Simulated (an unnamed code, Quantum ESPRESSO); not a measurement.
# AgIr in the L10 ordering: electron–phonon coupling with Quantum ESPRESSO, part 2 of 3

Each step names its level of theory.

So far. Step 2 (Tight relaxation): The largest force is now zero by symmetry and the largest stress component 0.0091 GPa. Step 3 (Second program, ground state): With these potentials, mesh and smearing the cell is at 0.075 GPa. The relaxed cell has a = 2.697, c = 4.412 Å (conventional setting).

The structure was built from a prototype and need not be the compound's stable phase.

**4. Second program, linear response: Fermi–Dirac smearing of 0.1 eV**

Level of this step: DFT PBE, scalar-relativistic, plane waves, GBRV ultrasoft pseudopotentials (Quantum ESPRESSO).

ph.x gives each mode's frequency and linewidth; λ of a mode follows from Gaussian double-delta sums over the k mesh, here at four widths.

ph.in

```
phonons and couplings
 &inputph
    prefix='x',
    outdir='./tmp',
    tr2_ph=1.0d-15,
    fildyn='x.dyn',
    fildvscf='dvscf',
    ldisp=.true.,
    nq1=2,
    nq2=2,
    nq3=2,
    electron_phonon='simple',
    el_ph_ngauss=0,
    el_ph_sigma=0.00734986,
    el_ph_nsigma=4,
    alpha_mix(1)=0.5,
    amass(1)=107.8682,
    amass(2)=192.217,
 /
```

Launch:

```bash
> OMP_NUM_THREADS=1 mpirun -n 4 ph.x -nk 4 -in ph.in > ph.x.log
```

The log of the run:

```text
[banner, memory and clock lines left out]
Program PHONON v.7.5

     ./tmp/x.save/

     IMPORTANT: XC functional enforced from input :
     Exchange-correlation= PBE
                           (   1   4   3   4   0   0   0)
     Any further DFT definition will be discarded
     Please, verify this is what you really want

     G-vector sticks info

     negative rho (up, down):  3.211E-01 0.000E+00
     Reading collected, re-writing distributed wavefunctions in ./tmp/

     Dynamical matrices for ( 2, 2, 2)  uniform grid of q-points
     (   6 q-points):
       N         xq(1)         xq(2)         xq(3)
       1   0.000000000   0.000000000   0.000000000
       2   0.000000000   0.000000000  -0.305585169
       3   0.000000000  -0.500000000   0.000000000
       4   0.000000000  -0.500000000  -0.305585169
       5  -0.500000000  -0.500000000   0.000000000
       6  -0.500000000  -0.500000000  -0.305585169

     Number and degeneracy of irreps per q-point
       N         xq(1)         xq(2)         xq(3)   N irreps
       1   0.000000000   0.000000000   0.000000000       4
        1   1   2   2
       2   0.000000000   0.000000000  -0.305585169       4
        1   2   1   2
       3   0.000000000  -0.500000000   0.000000000       6
     No degeneracy
       4   0.000000000  -0.500000000  -0.305585169       6
     No degeneracy
       5  -0.500000000  -0.500000000   0.000000000       4
        1   1   2   2
       6  -0.500000000  -0.500000000  -0.305585169       4
        1   2   1   2

     Saving dvscf to file. Distribute only q points, not irreducible representations.

     Calculation of q =    0.0000000   0.0000000   0.0000000

     phonons and couplings

     bravais-lattice index     =            6
     lattice parameter (alat)  =       5.0957  a.u.
     unit-cell volume          =     216.5011 (a.u.)^3
     number of atoms/cell      =            2
     number of atomic types    =            2
     kinetic-energy cut-off    =      45.0000  Ry
     charge density cut-off    =     360.0000  Ry
     convergence threshold     =      1.0E-15
     beta                      =       0.5000
     number of iterations used =            4
     Exchange-correlation= PBE
                           (   1   4   3   4   0   0   0)

     celldm(1)=    5.09574  celldm(2)=    0.00000  celldm(3)=    1.63621
     celldm(4)=    0.00000  celldm(5)=    0.00000  celldm(6)=    0.00000

     crystal axes: (cart. coord. in units of alat)
               a(1) = (  1.0000  0.0000  0.0000 )
               a(2) = (  0.0000  1.0000  0.0000 )
               a(3) = (  0.0000  0.0000  1.6362 )

     reciprocal axes: (cart. coord. in units 2 pi/alat)
               b(1) = (  1.0000  0.0000  0.0000 )
               b(2) = (  0.0000  1.0000  0.0000 )
               b(3) = (  0.0000  0.0000  0.6112 )

     Atoms inside the unit cell:

     Cartesian axes

     site n.  atom      mass           positions (alat units)
        1  Ag    107.8682   tau(    1) = (    0.00000    0.00000    0.00000  )
        2  Ir    192.2170   tau(    2) = (    0.50000    0.50000    0.81810  )

     Computing dynamical matrix for
                    q = (   0.0000000   0.0000000   0.0000000 )

     17 Sym.Ops. (with q -> -q+G )

     G cutoff =  236.7869  (  24999 G-vectors)     FFT grid: ( 32, 32, 54)
     G cutoff =  118.3934  (   8839 G-vectors)  smooth grid: ( 24, 24, 36)

     number of k points=    60  Fermi-Dirac smearing, width (Ry)=  0.0073

     PseudoPot. # 1 for Ag read from file:
     ./pseudo/Ag.upf
     Pseudo is Ultrasoft + core correction, Zval = 19.0
     Using radial grid of  887 points,  6 beta functions with:
                l(1) =   0
                l(2) =   0
                l(3) =   1
                l(4) =   1
                l(5) =   2
                l(6) =   2
     Q(r) pseudized with  6 coefficients,  rinner =    1.300   1.300   1.300
                                                       1.300   1.300

     PseudoPot. # 2 for Ir read from file:
     ./pseudo/Ir.upf
     Pseudo is Ultrasoft + core correction, Zval = 15.0
     Using radial grid of  983 points,  7 beta functions with:
                l(1) =   0
                l(2) =   0
                l(3) =   1
                l(4) =   1
                l(5) =   1
                l(6) =   2
                l(7) =   2
     Q(r) pseudized with  8 coefficients,  rinner =    1.400   1.400   1.400
                                                       1.400   1.400

     Mode symmetry, D_4h(4/mmm) point group:

     Atomic displacements:
     There are    4 irreducible representations

     Representation     1      1 modes -  To be done

     Representation     2      1 modes -  To be done

     Representation     3      2 modes -  To be done

     Representation     4      2 modes -  To be done

     Alpha used in Ewald sum =   2.8000

     negative rho (up, down):  3.211E-01 0.000E+00

     Representation #   1 mode #   1

     Self-consistent Calculation

     Pert. #  1: Fermi energy shift (Ry) =     0.0000E+00     0.0000E+00

      thresh= 1.000E-02 alpha_mix =  0.500 |ddv_scf|^2 =  4.960E-04

     Pert. #  1: Fermi energy shift (Ry) =     0.0000E+00     0.0000E+00

      thresh= 2.227E-03 alpha_mix =  0.500 |ddv_scf|^2 =  1.582E-04

     Pert. #  1: Fermi energy shift (Ry) =     0.0000E+00     0.0000E+00

      thresh= 1.258E-03 alpha_mix =  0.500 |ddv_scf|^2 =  5.222E-07

     Pert. #  1: Fermi energy shift (Ry) =     0.0000E+00     0.0000E+00

      thresh= 7.226E-05 alpha_mix =  0.500 |ddv_scf|^2 =  6.709E-09

     Pert. #  1: Fermi energy shift (Ry) =     0.0000E+00     0.0000E+00

      thresh= 8.191E-06 alpha_mix =  0.500 |ddv_scf|^2 =  9.397E-11

     Pert. #  1: Fermi energy shift (Ry) =     0.0000E+00     0.0000E+00

      thresh= 9.694E-07 alpha_mix =  0.500 |ddv_scf|^2 =  8.624E-12

     Pert. #  1: Fermi energy shift (Ry) =     0.0000E+00     0.0000E+00

      thresh= 2.937E-07 alpha_mix =  0.500 |ddv_scf|^2 =  6.169E-14

     Pert. #  1: Fermi energy shift (Ry) =     0.0000E+00     0.0000E+00

      thresh= 2.484E-08 alpha_mix =  0.500 |ddv_scf|^2 =  2.001E-15

     Pert. #  1: Fermi energy shift (Ry) =     0.0000E+00     0.0000E+00

      thresh= 4.473E-09 alpha_mix =  0.500 |ddv_scf|^2 =  3.551E-16

     End of self-consistent calculation

     Convergence has been achieved

     Representation #   2 mode #   2

     Self-consistent Calculation

     Pert. #  1: Fermi energy shift (Ry) =     0.0000E+00     0.0000E+00

      thresh= 1.000E-02 alpha_mix =  0.500 |ddv_scf|^2 =  2.582E-04

     Pert. #  1: Fermi energy shift (Ry) =     0.0000E+00     0.0000E+00

      thresh= 1.607E-03 alpha_mix =  0.500 |ddv_scf|^2 =  9.423E-05

[...]
PseudoPot. # 2 for Ir read from file:
     ./pseudo/Ir.upf
     Pseudo is Ultrasoft + core correction, Zval = 15.0
     Using radial grid of  983 points,  7 beta functions with:
[...]
Q(r) pseudized with  8 coefficients,  rinner =    1.400   1.400   1.400
                                                       1.400   1.400

     atomic species   valence    mass     pseudopotential
     Ag               19.00   107.86820     Ag( 1.00)
     Ir               15.00   192.21700     Ir( 1.00)

     16 Sym. Ops., with inversion, found

   Cartesian axes

     site n.     atom                  positions (alat units)
         1        Ag     tau(   1) = (   0.0000000   0.0000000   0.0000000  )
         2        Ir     tau(   2) = (   0.5000000   0.5000000   0.8181025  )

     number of k points=   120  Fermi-Dirac smearing, width (Ry)=  0.0073

     Number of k-points >= 100: set verbosity='high' to print them.

     Dense  grid:    24999 G-vectors     FFT dimensions: (  32,  32,  54)

     Smooth grid:     8839 G-vectors     FFT dimensions: (  24,  24,  36)

     The potential is recalculated from file :
     ./tmp/_ph0/x.q_6/x.save/charge-density

     negative rho (up, down):  3.211E-01 0.000E+00
     Starting wfcs are   25 atomic +    2 random wfcs

     Band Structure Calculation
     Davidson diagonalization with overlap

     ethr =  2.94E-11,  avg # of iterations = 15.0

     End of band structure calculation

     Number of k-points >= 100: set verbosity='high' to print the bands.

     the Fermi energy is    19.6715 ev

     Writing config to output data dir ./tmp/_ph0/x.q_6/x.save/ :
     XML data file

     phonons and couplings

     bravais-lattice index     =            6
     lattice parameter (alat)  =       5.0957  a.u.
     unit-cell volume          =     216.5011 (a.u.)^3
     number of atoms/cell      =            2
     number of atomic types    =            2
     kinetic-energy cut-off    =      45.0000  Ry
     charge density cut-off    =     360.0000  Ry
     convergence threshold     =      1.0E-15
     beta                      =       0.5000
     number of iterations used =            4
     Exchange-correlation= PBE
                           (   1   4   3   4   0   0   0)

     celldm(1)=    5.09574  celldm(2)=    0.00000  celldm(3)=    1.63621
     celldm(4)=    0.00000  celldm(5)=    0.00000  celldm(6)=    0.00000

     crystal axes: (cart. coord. in units of alat)
               a(1) = (  1.0000  0.0000  0.0000 )
               a(2) = (  0.0000  1.0000  0.0000 )
               a(3) = (  0.0000  0.0000  1.6362 )

     reciprocal axes: (cart. coord. in units 2 pi/alat)
               b(1) = (  1.0000  0.0000  0.0000 )
               b(2) = (  0.0000  1.0000  0.0000 )
               b(3) = (  0.0000  0.0000  0.6112 )

     Atoms inside the unit cell:

     Cartesian axes

     site n.  atom      mass           positions (alat units)
        1  Ag    107.8682   tau(    1) = (    0.00000    0.00000    0.00000  )
        2  Ir    192.2170   tau(    2) = (    0.50000    0.50000    0.81810  )

     Computing dynamical matrix for
                    q = (  -0.5000000  -0.5000000  -0.3055852 )

     17 Sym.Ops. (with q -> -q+G )

     G cutoff =  236.7869  (  24999 G-vectors)     FFT grid: ( 32, 32, 54)
     G cutoff =  118.3934  (   8839 G-vectors)  smooth grid: ( 24, 24, 36)

     number of k points=   120  Fermi-Dirac smearing, width (Ry)=  0.0073

     PseudoPot. # 1 for Ag read from file:
     ./pseudo/Ag.upf
     Pseudo is Ultrasoft + core correction, Zval = 19.0
     Using radial grid of  887 points,  6 beta functions with:
[...]
l(6) =   2
     Q(r) pseudized with  6 coefficients,  rinner =    1.300   1.300   1.300
                                                       1.300   1.300

     PseudoPot. # 2 for Ir read from file:
     ./pseudo/Ir.upf
     Pseudo is Ultrasoft + core correction, Zval = 15.0
     Using radial grid of  983 points,  7 beta functions with:
                l(1) =   0
                l(2) =   0
                l(3) =   1
                l(4) =   1
                l(5) =   1
                l(6) =   2
                l(7) =   2
     Q(r) pseudized with  8 coefficients,  rinner =    1.400   1.400   1.400
                                                       1.400   1.400

     Mode symmetry, D_4h(4/mmm) point group:

     Atomic displacements:
     There are    4 irreducible representations

     Representation     1      1 modes -  To be done

     Representation     2      2 modes -  To be done

     Representation     3      1 modes -  To be done

     Representation     4      2 modes -  To be done

     Alpha used in Ewald sum =   2.8000

     negative rho (up, down):  3.211E-01 0.000E+00

     Representation #   1 mode #   1

     Self-consistent Calculation

[...]
End of self-consistent calculation

     Convergence has been achieved

     Representation #   2 modes #   2   3

     Self-consistent Calculation

[...]
End of self-consistent calculation

     Convergence has been achieved

     Representation #   3 mode #   4

     Self-consistent Calculation

[...]
End of self-consistent calculation

     Convergence has been achieved

     Representation #   4 modes #   5   6

     Self-consistent Calculation

      thresh= 1.000E-02 alpha_mix =  0.500 |ddv_scf|^2 =  5.422E-05

      thresh= 7.364E-04 alpha_mix =  0.500 |ddv_scf|^2 =  8.496E-07

      thresh= 9.217E-05 alpha_mix =  0.500 |ddv_scf|^2 =  2.274E-08

      thresh= 1.508E-05 alpha_mix =  0.500 |ddv_scf|^2 =  9.188E-10

      thresh= 3.031E-06 alpha_mix =  0.500 |ddv_scf|^2 =  1.040E-11

      thresh= 3.225E-07 alpha_mix =  0.500 |ddv_scf|^2 =  7.799E-14

      thresh= 2.793E-08 alpha_mix =  0.500 |ddv_scf|^2 =  1.367E-14

      thresh= 1.169E-08 alpha_mix =  0.500 |ddv_scf|^2 =  1.224E-16

     End of self-consistent calculation

     Convergence has been achieved

     Number of q in the star =    1
     List of q in the star:
          1  -0.500000000  -0.500000000  -0.305585169

     Diagonalizing the dynamical matrix

     q = (   -0.500000000  -0.500000000  -0.305585169 )

 **************************************************************************
     freq (    1) =      -1.129743 [THz] =     -37.684162 [cm-1]
     freq (    2) =       2.852656 [THz] =      95.154368 [cm-1]
     freq (    3) =       2.852656 [THz] =      95.154368 [cm-1]
     freq (    4) =       3.615366 [THz] =     120.595623 [cm-1]
     freq (    5) =       6.254297 [THz] =     208.620884 [cm-1]
     freq (    6) =       6.254297 [THz] =     208.620884 [cm-1]
 **************************************************************************

     Mode symmetry, D_4h(4/mmm) point group:

     freq (   1-   1) =        -37.7  [cm-1]   --> B_2g X_3  M_3
     freq (   2-   3) =         95.2  [cm-1]   --> E_g  X_5  M_5
     freq (   4-   4) =        120.6  [cm-1]   --> A_2u X_4' M_4'
     freq (   5-   6) =        208.6  [cm-1]   --> E_u  X_5' M_5'

     Gaussian Broadening:   0.007 Ry, ngauss=   0
     DOS = 18.316266 states/spin/Ry/Unit Cell at Ef= 19.667197 eV
     double delta at Ef =**********
[...]
Gaussian Broadening:   0.015 Ry, ngauss=   0
     DOS = 21.366268 states/spin/Ry/Unit Cell at Ef= 19.667834 eV
     double delta at Ef =**********
[...]
Gaussian Broadening:   0.022 Ry, ngauss=   0
     DOS = 20.762316 states/spin/Ry/Unit Cell at Ef= 19.674947 eV
     double delta at Ef =899.303538
[...]
lambda(    5)=  0.0096   gamma=    7.47 GHz
     lambda(    6)=  0.0096   gamma=    7.47 GHz

     Gaussian Broadening:   0.029 Ry, ngauss=   0
     DOS = 19.319136 states/spin/Ry/Unit Cell at Ef= 19.684739 eV
     double delta at Ef =746.297885
     lambda(    1)= -4.0323   gamma=   94.94 GHz
     lambda(    2)=  0.4814   gamma=   72.27 GHz
     lambda(    3)=  0.4814   gamma=   72.27 GHz
     lambda(    4)=  0.0244   gamma=    5.88 GHz
     lambda(    5)=  0.0083   gamma=    6.01 GHz
     lambda(    6)=  0.0083   gamma=    6.01 GHz
```

This step gave:

```
highest frequency, solved or plainly interpolated : 221.9 cm⁻¹
```

As ph.x prints them, no sum rule imposed; at the zone centre the sum is no linewidth. Double-delta sums:

```
 q1   q2   q3  star  mode  omega (meV)  lambda_q, sigma 0.1 eV  lambda_q, sigma 0.2 eV  lambda_q, sigma 0.3 eV  lambda_q, sigma 0.4 eV  half width at sigma 0.2 (meV)
  0    0    0     1     1       0.5164                       0                       0                       0                       0                        8.27e-5
  0    0    0     1     2       0.5164                       0                       0                       0                       0                        8.27e-5
  0    0    0     1     3       0.5256                       0                       0                       0                       0                        8.27e-5
  0    0    0     1     4        11.74                  0.0663                   0.059                  0.0459                  0.0374                        0.04012
  0    0    0     1     5        11.74                  0.0663                   0.059                  0.0459                  0.0374                        0.04012
  0    0    0     1     6        21.99                  0.0105                  0.0118                  0.0107                   0.009                        0.02808
  0    0  0.5     1     1        6.498                  0.0221                  0.0459                  0.0471                  0.0455                       0.009553
  0    0  0.5     1     2        6.498                  0.0221                  0.0459                  0.0471                  0.0455                       0.009553
  0    0  0.5     1     3        9.313                   0.069                  0.0523                  0.0456                  0.0424                        0.02237
  0    0  0.5     1     4        9.313                   0.069                  0.0523                  0.0456                  0.0424                        0.02237
  0    0  0.5     1     5        13.47                  0.0282                   0.033                    0.03                  0.0266                        0.02957
  0    0  0.5     1     6        18.27                   0.004                  0.0074                  0.0081                  0.0075                        0.01216
  0  0.5    0     2     1       -9.013                 -0.1836                 -0.5586                 -0.4971                 -0.4331                         0.2239
  0  0.5    0     2     2        6.592                  0.6547                  0.7502                  0.8302                  0.8469                         0.1608
  0  0.5    0     2     3        8.179                  0.0399                  0.0431                  0.0374                  0.0343                        0.01423
  0  0.5    0     2     4        10.93                  0.7447                  0.6119                  0.5244                  0.4655                         0.3608
  0  0.5    0     2     5        15.99                  0.0108                  0.0085                  0.0076                  0.0085                        0.01067
  0  0.5    0     2     6        27.05                  0.0083                  0.0083                   0.009                  0.0089                        0.02994
  0  0.5  0.5     2     1       -7.728                 -0.2184                 -0.7594                 -0.7414                 -0.6595                         0.2237
  0  0.5  0.5     2     2       -4.064                 -0.4459                  -1.881                  -2.039                   -1.89                         0.1533
  0  0.5  0.5     2     3        7.768                  0.0129                    0.03                  0.0369                  0.0413                       0.008933
  0  0.5  0.5     2     4        9.448                   0.031                  0.2348                   0.304                  0.3214                         0.1034
  0  0.5  0.5     2     5        20.26                  0.0059                  0.0254                  0.0276                  0.0258                        0.05149
  0  0.5  0.5     2     6        27.52                  0.0016                  0.0064                  0.0072                  0.0078                        0.02378
0.5  0.5    0     1     1        3.905                   6.904                   7.378                   6.078                   5.239                         0.5551
0.5  0.5    0     1     2        11.09                   1.032                  0.5202                  0.4799                  0.4945                         0.3159
0.5  0.5    0     1     3        11.09                   1.032                  0.5202                  0.4799                  0.4945                         0.3159
0.5  0.5    0     1     4        14.58                  0.0119                  0.0124                  0.0107                  0.0094                        0.01294
0.5  0.5    0     1     5        26.37                  0.0093                  0.0105                  0.0098                  0.0093                        0.03586
0.5  0.5    0     1     6        26.37                  0.0093                  0.0105                  0.0098                  0.0093                        0.03586
0.5  0.5  0.5     1     1       -4.672                  -8.655                  -5.789                  -4.613                  -4.032                         0.6234
0.5  0.5  0.5     1     2         11.8                  0.7032                  0.4262                  0.4531                  0.4814                         0.2927
0.5  0.5  0.5     1     3         11.8                  0.7032                  0.4262                  0.4531                  0.4814                         0.2927
0.5  0.5  0.5     1     4        14.95                  0.0102                  0.0191                   0.023                  0.0244                        0.02109
0.5  0.5  0.5     1     5        25.87                  0.0187                  0.0116                  0.0096                  0.0083                         0.0383
0.5  0.5  0.5     1     6        25.87                  0.0187                  0.0116                  0.0096                  0.0083                         0.0383
```

(Continued in part 3 of 3.)

[Logs are printed without paths, hosts, clocks, repeated set-up lines and the standing remarks that a program may print on its own settings, such as how far it seeks lower states.]

[Hosts, paths, dates, database ids (printed as entryN), source tags and the programs' standing remarks are cut or masked in the printed files.]
